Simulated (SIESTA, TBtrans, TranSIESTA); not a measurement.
## stilbenedithiolate between two C chains: electron transport

Which level of theory is enough for the transmission of stilbenedithiolate between two C chains? The current runs along the third cell vector; the first and last atoms are layers of the leads.

Method: PBE, numerical atomic orbitals (DZP), PseudoDojo norm-conserving files converted to PSML; other levels are named step by step, in the first sound run; inputs show where later runs differ, in SIESTA 5.4.2, TranSIESTA 5.4.2 and TBtrans 5.4.2.

Report form: the programs' logs are mostly left out.

**1. The structure**

The cell holds 42 atoms: 30 C, 2 S and 10 H. Its edges and angles: a = 11.974 Å, b = 9.311 Å, c = 35.186 Å, α = 90.0°, β = 90.0°, γ = 90.0°. Regions: left electrode layer, 6 atoms (6 C); scattering region, 30 atoms (18 C, 2 S and 10 H); right electrode layer, 6 atoms (6 C). Vacuum lies along a and b. The structure's axis is c.

Coordinates:

```cif
data_structure
_symmetry_space_group_name_H-M 'P 1'
_symmetry_Int_Tables_number 1
_cell_length_a 11.9744
_cell_length_b 9.3112
_cell_length_c 35.1859
_cell_angle_alpha 90.000
_cell_angle_beta 90.000
_cell_angle_gamma 90.000
_cell_volume 3923.10
loop_
_atom_site_label
_atom_site_type_symbol
_atom_site_fract_x
_atom_site_fract_y
_atom_site_fract_z
_atom_site_occupancy
C1 C 0.50000 0.50000 0.01819 1
C2 C 0.50000 0.50000 0.05457 1
C3 C 0.50000 0.50000 0.09095 1
C4 C 0.50000 0.50000 0.12732 1
C5 C 0.50000 0.50000 0.16370 1
C6 C 0.50000 0.50000 0.20008 1
C7 C 0.50000 0.50000 0.23646 1
C8 C 0.50000 0.50000 0.27284 1
S9 S 0.45308 0.43738 0.31693 1
C10 C 0.45875 0.44812 0.36736 1
H11 H 0.63871 0.46601 0.37035 1
H12 H 0.27991 0.43124 0.37438 1
C13 C 0.56085 0.46140 0.38619 1
C14 C 0.36025 0.44194 0.38851 1
C15 C 0.56433 0.46901 0.42590 1
C16 C 0.36378 0.44967 0.42820 1
H17 H 0.64484 0.48150 0.43980 1
H18 H 0.28582 0.44483 0.44402 1
C19 C 0.46589 0.46191 0.44731 1
C20 C 0.46572 0.47281 0.48897 1
H21 H 0.61094 0.34904 0.49931 1
H22 H 0.39747 0.53480 0.50107 1
C23 C 0.54272 0.41110 0.51141 1
C24 C 0.54255 0.42199 0.55308 1
H25 H 0.72269 0.43765 0.55639 1
H26 H 0.36365 0.40174 0.56058 1
C27 C 0.64468 0.43361 0.57220 1
C28 C 0.44410 0.41488 0.57448 1
C29 C 0.64819 0.44124 0.61189 1
C30 C 0.44756 0.42245 0.61419 1
H31 H 0.72859 0.45077 0.62604 1
H32 H 0.36981 0.41597 0.63004 1
C33 C 0.54960 0.43656 0.63302 1
S34 S 0.55535 0.44525 0.68347 1
C35 C 0.50000 0.50000 0.72716 1
C36 C 0.50000 0.50000 0.76354 1
C37 C 0.50000 0.50000 0.79992 1
C38 C 0.50000 0.50000 0.83630 1
C39 C 0.50000 0.50000 0.87268 1
C40 C 0.50000 0.50000 0.90905 1
C41 C 0.50000 0.50000 0.94543 1
C42 C 0.50000 0.50000 0.98181 1
```

**2. One principal layer of the lead**

First the electrode alone: a periodic run of one principal layer, saved for the self-energies. Its Fermi level is the reference for all that follows.

ELEC.fdf reads:

```
SystemLabel ELEC
NumberOfAtoms 6
NumberOfSpecies 3
%block ChemicalSpeciesLabel
  1 6 C
  2 16 S
  3 1 H
%endblock ChemicalSpeciesLabel
LatticeConstant 1.0 Ang
%block LatticeVectors
  11.974378 0.000000 0.000000
  0.000000 9.311246 0.000000
  0.000000 0.000000 7.680000
%endblock LatticeVectors
AtomicCoordinatesFormat Ang
%block AtomicCoordinatesAndAtomicSpecies
  5.987189 4.655623 0.640000 1
  5.987189 4.655623 1.920000 1
  5.987189 4.655623 3.200000 1
  5.987189 4.655623 4.480000 1
  5.987189 4.655623 5.760000 1
  5.987189 4.655623 7.040000 1
%endblock AtomicCoordinatesAndAtomicSpecies
XC.Functional GGA
XC.Authors PBE
PAO.BasisSize DZP
PAO.EnergyShift 0.01 Ry
PAO.SplitNorm 0.15
Mesh.Cutoff 250 Ry
ElectronicTemperature 300 K
Spin non-polarized
MaxSCFIterations 200
SCF.MustConverge true
SCF.DM.Tolerance 0.0001
SCF.H.Tolerance 0.001 eV
SCF.Mixer.Method Pulay
SCF.Mixer.Weight 0.1
SCF.Mixer.History 10
WriteMullikenPop 1
%block kgrid.MonkhorstPack
  1 0 0 0.0
  0 1 0 0.0
  0 0 40 0.0
%endblock kgrid.MonkhorstPack
Diag.ParallelOverK true
TS.HS.Save true
```

On the command line:

```sh
$ OMP_NUM_THREADS=1 mpirun -n 2 siesta ELEC.fdf > dzp.lead.out
```

Run time: 4.8 s. Hardware: 2 MPI ranks of Arm Neoverse V1, shared host; peak memory 0.44 GiB.

Numbers from this step:

* free energy: -974.2668 eV
* Fermi energy: -4.826 eV
* orbitals: 78
* largest coupling past the next principal layer: 0 eV

SIESTA lists orbital radii in bohr. The longest on the lead's atoms, 5.44 bohr, is 2.88 Å, so two such orbitals overlap up to 5.75 Å; the nearest atoms of layers two apart are 8.96 Å apart. The projectors of the pseudopotentials let the Hamiltonian reach a little farther than the overlap.

A principal layer may touch only the next one. The stored Hamiltonian has no element past the next layer.

**3. Self-consistent junction, 0 V, case PBE, DZP**

This step: PBE, numerical atomic orbitals (DZP), PseudoDojo norm-conserving files converted to PSML; open system by non-equilibrium Green functions (TranSIESTA 5.4.2).

The scattering region is made self-consistent with the leads attached; the density comes from a contour in the complex plane, and the charge is free to flow in or out.

DEV.fdf reads:

```
SystemLabel DEV
NumberOfAtoms 42
NumberOfSpecies 3
%block ChemicalSpeciesLabel
  1 6 C
  2 16 S
  3 1 H
%endblock ChemicalSpeciesLabel
LatticeConstant 1.0 Ang
%block LatticeVectors
  11.974378 0.000000 0.000000
  0.000000 9.311246 0.000000
  0.000000 0.000000 35.185890
%endblock LatticeVectors
AtomicCoordinatesFormat Ang
%block AtomicCoordinatesAndAtomicSpecies
  5.987189 4.655623 0.640000 1
  5.987189 4.655623 1.920000 1
  5.987189 4.655623 3.200000 1
  5.987189 4.655623 4.480000 1
  5.987189 4.655623 5.760000 1
  5.987189 4.655623 7.040000 1
  5.987189 4.655623 8.320000 1
  5.987189 4.655623 9.600000 1
  5.425387 4.072545 11.151418 2
  5.493196 4.172530 12.925766 1
  7.648137 4.339167 13.031199 3
  3.351806 4.015386 13.172733 3
  6.715841 4.296193 13.588532 1
  4.313808 4.114984 13.670142 1
  6.757464 4.367049 14.985580 1
  4.355990 4.187022 15.066626 1
  7.721579 4.483346 15.474788 3
  3.422513 4.141929 15.623378 3
  5.578767 4.300987 15.738896 1
  5.576734 4.402470 17.204891 1
  7.315645 3.250000 17.568635 3
  4.759476 4.979668 17.630708 3
  6.498747 3.827812 17.994461 1
  6.496661 3.929284 19.460467 1
  8.653821 4.075040 19.577103 3
  4.354455 3.740674 19.724411 3
  7.719670 4.037420 20.133280 1
  5.317852 3.863065 20.213591 1
  7.761675 4.108465 21.529827 1
  5.359232 3.933502 21.610675 1
  8.724378 4.197209 22.027930 3
  4.428283 3.873244 22.168679 3
  6.581135 4.064915 22.273311 1
  6.650026 4.145853 24.048593 2
  5.987189 4.655623 25.585890 1
  5.987189 4.655623 26.865890 1
  5.987189 4.655623 28.145890 1
  5.987189 4.655623 29.425890 1
  5.987189 4.655623 30.705890 1
  5.987189 4.655623 31.985890 1
  5.987189 4.655623 33.265890 1
  5.987189 4.655623 34.545890 1
%endblock AtomicCoordinatesAndAtomicSpecies
XC.Functional GGA
XC.Authors PBE
PAO.BasisSize DZP
PAO.EnergyShift 0.01 Ry
PAO.SplitNorm 0.15
Mesh.Cutoff 250 Ry
ElectronicTemperature 300 K
Spin non-polarized
MaxSCFIterations 200
SCF.MustConverge true
SCF.DM.Tolerance 0.002
SCF.H.Tolerance 0.03 eV
TS.SCF.DM.Tolerance 0.0001
TS.SCF.H.Tolerance 2.205e-04 Ry
SCF.Mixer.Method Pulay
SCF.Mixer.Weight 0.1
SCF.Mixer.History 10
WriteMullikenPop 1
%block kgrid.MonkhorstPack
  1 0 0 0.0
  0 1 0 0.0
  0 0 5 0.0
%endblock kgrid.MonkhorstPack
%block TS.Elecs
  Left
  Right
%endblock TS.Elecs
%block TS.Elec.Left
  HS ELEC.TSHS
  chemical-potential Left
  semi-inf-direction -A3
  electrode-position 1
  bulk true
  Eta 0.0001 eV
  Out-of-core true
  tbt.Out-of-core false
%endblock TS.Elec.Left
%block TS.Elec.Right
  HS ELEC.TSHS
  chemical-potential Right
  semi-inf-direction +A3
  electrode-position end -1
  bulk true
  Eta 0.0001 eV
  Out-of-core true
  tbt.Out-of-core false
%endblock TS.Elec.Right
%block TS.ChemPots
  Left
  Right
%endblock TS.ChemPots
%block TS.ChemPot.Left
  mu V/2
  contour.eq
    begin
      C-Left
      T-Left
    end
%endblock TS.ChemPot.Left
%block TS.Contour.C-Left
  part circle
  from -40.0 eV + V/2 to -10 kT + V/2
  points 25
  method g-legendre
%endblock TS.Contour.C-Left
%block TS.Contour.T-Left
  part tail
  from prev to inf
  points 10
  method g-fermi
%endblock TS.Contour.T-Left
%block TS.ChemPot.Right
  mu -V/2
  contour.eq
    begin
      C-Right
      T-Right
    end
%endblock TS.ChemPot.Right
%block TS.Contour.C-Right
  part circle
  from -40.0 eV - V/2 to -10 kT - V/2
  points 25
  method g-legendre
%endblock TS.Contour.C-Right
%block TS.Contour.T-Right
  part tail
  from prev to inf
  points 10
  method g-fermi
%endblock TS.Contour.T-Right
TS.Elecs.Neglect.Principal true
TS.Contours.Eq.Pole 2.5 eV
%block TS.Contours.nEq
  neq
%endblock TS.Contours.nEq
%block TS.Contour.nEq.neq
  part line
  from -|V|/2 - 5 kT to |V|/2 + 5 kT
  delta 0.02 eV
  method mid-rule
%endblock TS.Contour.nEq.neq
SaveElectrostaticPotential true
DM.UseSaveDM true
SolutionMethod transiesta
TS.Voltage 0 eV
TS.SCF.dQ.Converge false
TS.Contours.nEq.Eta 0.005 eV
```

On the command line:

```sh
$ OMP_NUM_THREADS=1 mpirun -n 2 siesta DEV.fdf > dzp.scf0.out
```

Wall time 61 s (2 MPI ranks); peak memory 0.91 GiB.

Numbers from this step:

```yaml
orbitals: 466
excess_charge_of_the_open_region: 7.40e-4 e
```

The open region is not held to a fixed charge; it ends 7.4e-4 electron over neutrality, which is small. The largest force on an atom between the electrode layers and over 3 Å from them is 4.8 eV/Å, so this geometry lies far from its minimum at this level.

**4. T(E) at 0 V, case PBE, DZP**

This step: PBE, numerical atomic orbitals (DZP), PseudoDojo norm-conserving files converted to PSML; open system by non-equilibrium Green functions (TBtrans 5.4.2).

T(E) comes from the Green function of the saved Hamiltonian with both leads attached, energy by energy.

TBT.fdf reads:

```
TS.Voltage 0 eV
%block TBT.k
  1 0 0 0.0
  0 1 0 0.0
  0 0 1 0.0
%endblock TBT.k
%block TBT.Contour.line
  from -2.0125 eV to 2.0125 eV
  delta 0.025 eV
  method mid-rule
%endblock TBT.Contour.line
TBT.T.Bulk true
TBT.DOS.Gf true
TBT.T.Eig 3
TBT.Elecs.Eta 0.0001 eV
TBT.DOS.A true
TBT.Current.Orb true
%include DEV.fdf
```

On the command line:

```sh
$ OMP_NUM_THREADS=1 mpirun -n 2 tbtrans TBT.fdf > dzp.tbt0.out
```

Wall time 6.7 s (2 MPI ranks); peak memory 0.19 GiB.

Numbers from this step:

| Item | Value |
| --- | --- |
| transmission at the Fermi level | 0.009755 |
| open channels of the lead | 2.000 |
| conductance | 0.009869 G₀ |
| thermopower | -10.65 μV/K |

One spin. Table of transmission by energy, zero at the Fermi level:

energy (eV), transmission and a bar:
```
   -2.000      0.616 ###################
   -1.800      0.312 #########
   -1.600      0.140 ####
   -1.400      0.066 ##
   -1.200      0.035 #
   -1.000      0.021 
   -0.800      0.014 
   -0.600      0.010 
   -0.400      0.009 
   -0.200      0.008 
    0.000      0.010 
    0.200      0.016 
    0.400      0.135 ####
    0.450      0.662 ####################
    0.600      0.022 
    0.675      0.283 ########
    0.800      0.007 
    1.000      0.014 
    1.200      0.042 #
    1.400      0.240 #######
    1.550      0.991 ##############################
    1.600      0.794 ########################
    1.800      0.203 ######
    2.000      0.121 ###
```

Mulliken DOS an atom, one spin over height of the atomic layer and energy from the Fermi level.

log10 of the mean of each cell in states/eV. Values, 12 rows by 16 columns:
```
-1.3 -0.8 -1.1 -1.9 -1.8 -1.6 -2.0 -1.5 -1.1 -2.0 -1.6 -1.9 -1.8 -1.1 -0.8 -1.3
-1.2 -0.8 -0.7 -1.2 -1.6 -1.0 -1.4 -0.9 -0.5 -1.4 -1.0 -1.5 -1.2 -0.7 -0.8 -1.2
-1.5 -0.8 -1.1 -1.8 -2.0 -1.9 -2.1 -1.9 -1.5 -2.2 -1.9 -2.0 -1.8 -1.1 -0.8 -1.5
-1.2 -0.4 -0.3 -1.1 -1.3 -1.8 -1.8 -2.4 -1.7 -2.4 -2.3 -2.0 -1.8 -0.9 -0.7 -1.6
-1.1 -0.3 -0.1 -0.9 -1.1 -1.4 -1.5 -1.6 -1.2 -1.5 -1.4 -1.1 -0.8  0.0 -0.2 -1.0
-1.7 -0.8 -1.1 -2.1 -2.1 -2.4 -2.4 -2.4 -2.0 -2.2 -2.3 -1.8 -1.8 -1.0 -0.7 -1.7
-1.5 -0.8 -1.0 -2.2 -2.1 -2.6 -2.5 -2.7 -2.3 -2.4 -2.6 -2.0 -2.1 -1.0 -0.8 -1.5
-1.3 -0.8 -0.9 -2.2 -2.1 -2.6 -2.5 -2.7 -2.3 -2.4 -2.6 -2.0 -2.2 -0.9 -0.8 -1.3
-1.1 -0.8 -0.8 -2.1 -2.0 -2.5 -2.4 -2.5 -2.1 -2.3 -2.5 -1.9 -2.1 -0.8 -0.8 -1.1
-1.0 -0.8 -0.7 -2.0 -1.8 -2.3 -2.2 -2.3 -1.9 -2.1 -2.2 -1.8 -2.0 -0.7 -0.9 -0.9
-0.9 -0.9 -0.6 -1.8 -1.7 -1.9 -2.0 -1.9 -1.5 -1.9 -1.9 -1.6 -1.8 -0.6 -0.9 -0.8
-0.8 -1.0 -0.5 -1.5 -1.5 -1.5 -1.7 -1.5 -1.1 -1.7 -1.5 -1.5 -1.5 -0.5 -1.0 -0.8
```
Columns: height of the atomic layer (Å) from 8.32 to 26.9 (not evenly spaced); rows upwards: energy from the Fermi level (eV) from -2 to 2.

One spin. The open channels of the lead stays at 2.00 for energy from -2 to 2 eV.

The density of states, device has structure finer than the step of the table below, so its rows give means over 0.2 eV, whole bins alone (the curve runs from -2 to 2 eV). Peaks (eV: height): 0.45: 14.7, 0.68: 21.1, 1.55: 3.92.

One spin; device region. The density of states, device by energy, zero at the Fermi level; means over each step:

energy (eV), density of states, device (states/eV) and a bar from the least value:
```
     -1.8        1.8 #######
     -1.6        1.5 ######
     -1.4        1.3 ####
     -1.2        1.1 ###
     -1.0        1.0 ##
     -0.8        0.9 #
     -0.6        0.8 #
     -0.4        0.8 
     -0.2        0.7 
      0.0        0.7 
      0.2        0.8 #
      0.4        4.7 ############################
      0.6        5.0 ##############################
      0.8        1.0 ##
      1.0        0.7 
      1.2        0.8 #
      1.4        1.8 ########
      1.6        2.9 ###############
      1.8        1.0 ##
```

The eigenchannel transmission, channel 1 by energy, zero at the Fermi level:

```
energy (eV)  eigenchannel transmission, channel 1
     -2.000                                 0.616
     -1.900                                 0.452
     -1.800                                 0.312
     -1.700                                 0.209
     -1.600                                 0.140
     -1.500                                0.0952
     -1.400                                0.0661
     -1.300                                0.0473
     -1.200                                0.0348
     -1.100                                0.0264
     -1.000                                0.0207
     -0.900                                0.0166
     -0.800                                0.0138
     -0.700                                0.0118
     -0.600                                0.0103
     -0.500                               0.00937
     -0.400                               0.00874
     -0.300                               0.00843
     -0.200                               0.00844
     -0.100                               0.00882
      0.000                               0.00975
      0.100                                0.0117
      0.200                                0.0160
      0.300                                0.0290
      0.400                                 0.135
      0.500                                0.0980
      0.600                                0.0216
      0.700                                0.0299
      0.800                               0.00680
      0.900                               0.00888
      1.000                                0.0137
      1.100                                0.0229
      1.200                                0.0420
      1.300                                0.0895
      1.400                                 0.240
      1.500                                 0.766
      1.600                                 0.794
      1.700                                 0.356
      1.800                                 0.203
      1.900                                 0.147
      2.000                                 0.121
```

The conductance is 0.00987 G0. At the Fermi level one eigenchannel carries it, with T = 0.0098. The thermopower is negative, since T(E) rises through the Fermi level. By hand: With G0 = 2e²/h = 77.48 µS, G = 0.00987 × 77.48 µS = 0.765 µS, a resistance of 1.31 MΩ. Mott's formula S = −(π²k²T/3e) d ln T/dE has the factor 7.33 µV/K × eV at 300 K; T(−0.05 eV) = 0.009203 and T(+0.05 eV) = 0.01054 give a slope of 1.36 per eV and S ≈ -9.97 µV/K, against -10.6 from the full integral.

**5. Self-consistent junction, 0 V, case basis TZP**

This step: PBE, numerical atomic orbitals (TZP), PseudoDojo norm-conserving files converted to PSML; open system by non-equilibrium Green functions (TranSIESTA 5.4.2).

Changed here: basis TZP. A smaller basis is cheaper as a rule and a larger one more complete; the conductance shows what that is worth. The electrode was run again at this level first.

Edit DEV.fdf of step 3 so:

```diff
@@ -61,3 +61,3 @@
 XC.Authors PBE
-PAO.BasisSize DZP
+PAO.BasisSize TZP
 PAO.EnergyShift 0.01 Ry
```

On the command line:

```sh
$ OMP_NUM_THREADS=1 mpirun -n 2 siesta DEV.fdf > tzp.scf0.out
```

Run time: 84 s. Hardware: 2 MPI ranks; peak memory 1 GiB.

The open region is not held to a fixed charge; it ends 6.6e-4 electron over neutrality, which is small. The largest force on an atom between the electrode layers and over 3 Å from them is 4.8 eV/Å, so this geometry lies far from its minimum at this level.

**6. Transmission at zero bias, case basis TZP**

This step: PBE, numerical atomic orbitals (TZP), PseudoDojo norm-conserving files converted to PSML; open system by non-equilibrium Green functions (TBtrans 5.4.2).

TBT.fdf is that of step 4.

On the command line:

```sh
$ OMP_NUM_THREADS=1 mpirun -n 2 tbtrans TBT.fdf > tzp.tbt0.out
```

Run time: 13 s. Hardware: 2 MPI ranks; peak memory 0.2 GiB.

One spin. The transmission by energy, zero at the Fermi level:

```
energy (eV)  transmission
     -2.000         0.630
     -1.900         0.465
     -1.800         0.322
     -1.700         0.216
     -1.600         0.145
     -1.500        0.0979
     -1.400        0.0679
     -1.300        0.0483
     -1.200        0.0355
     -1.100        0.0268
     -1.000        0.0209
     -0.900        0.0168
     -0.800        0.0139
     -0.700        0.0118
     -0.600        0.0104
     -0.500       0.00935
     -0.400       0.00871
     -0.300       0.00838
     -0.200       0.00837
     -0.100       0.00874
      0.000       0.00966
      0.100        0.0116
      0.200        0.0160
      0.300        0.0302
      0.400         0.177
      0.450         0.525
      0.500        0.0620
      0.600        0.0232
      0.650         0.449
      0.700        0.0166
      0.800       0.00680
      0.900       0.00913
      1.000        0.0140
      1.100        0.0233
      1.200        0.0425
      1.300        0.0902
      1.400         0.241
      1.500         0.769
      1.550         0.991
      1.600         0.791
      1.700         0.353
      1.800         0.201
      1.900         0.145
      2.000         0.122
```

The conductance is 0.00977 G0, 0.99 % under that of the case PBE, DZP. At the Fermi level one eigenchannel carries it, with T = 0.0097. The thermopower is negative, since T(E) rises through the Fermi level. By hand: Mott's formula S = −(π²k²T/3e) d ln T/dE has the factor 7.33 µV/K × eV at 300 K; T(−0.05 eV) = 0.009109 and T(+0.05 eV) = 0.01044 give a slope of 1.37 per eV and S ≈ -10.0 µV/K, against -10.7 from the full integral.

**7. Self-consistent junction, 0 V, case basis SZ**

This step: PBE, numerical atomic orbitals (SZ), PseudoDojo norm-conserving files converted to PSML; open system by non-equilibrium Green functions (TranSIESTA 5.4.2).

Changed here: basis SZ. A smaller basis is cheaper as a rule and a larger one more complete; the conductance shows what that is worth. The electrode was run again at this level first.

Edit DEV.fdf of step 5 so:

```diff
@@ -61,3 +61,3 @@
 XC.Authors PBE
-PAO.BasisSize TZP
+PAO.BasisSize SZ
 PAO.EnergyShift 0.01 Ry
```

On the command line:

```sh
$ OMP_NUM_THREADS=1 mpirun -n 2 siesta DEV.fdf > sz.scf0.out
```

The job ended after 26 s (2 MPI ranks; peak memory 0.76 GiB).

The open region is not held to a fixed charge; it ends 0.016 electron over neutrality, which is small. The largest force on an atom between the electrode layers and over 3 Å from them is 5.5 eV/Å, so this geometry lies far from its minimum at this level.

(Continued in part 2 of 2.)

[Logs are printed without paths, hosts, clocks, repeated set-up lines and the standing remarks that a program may print on its own settings, such as how far it seeks lower states.]

[Hosts, paths, dates, database ids (printed as entryN), source tags and the programs' standing remarks are cut or masked in the printed files.]
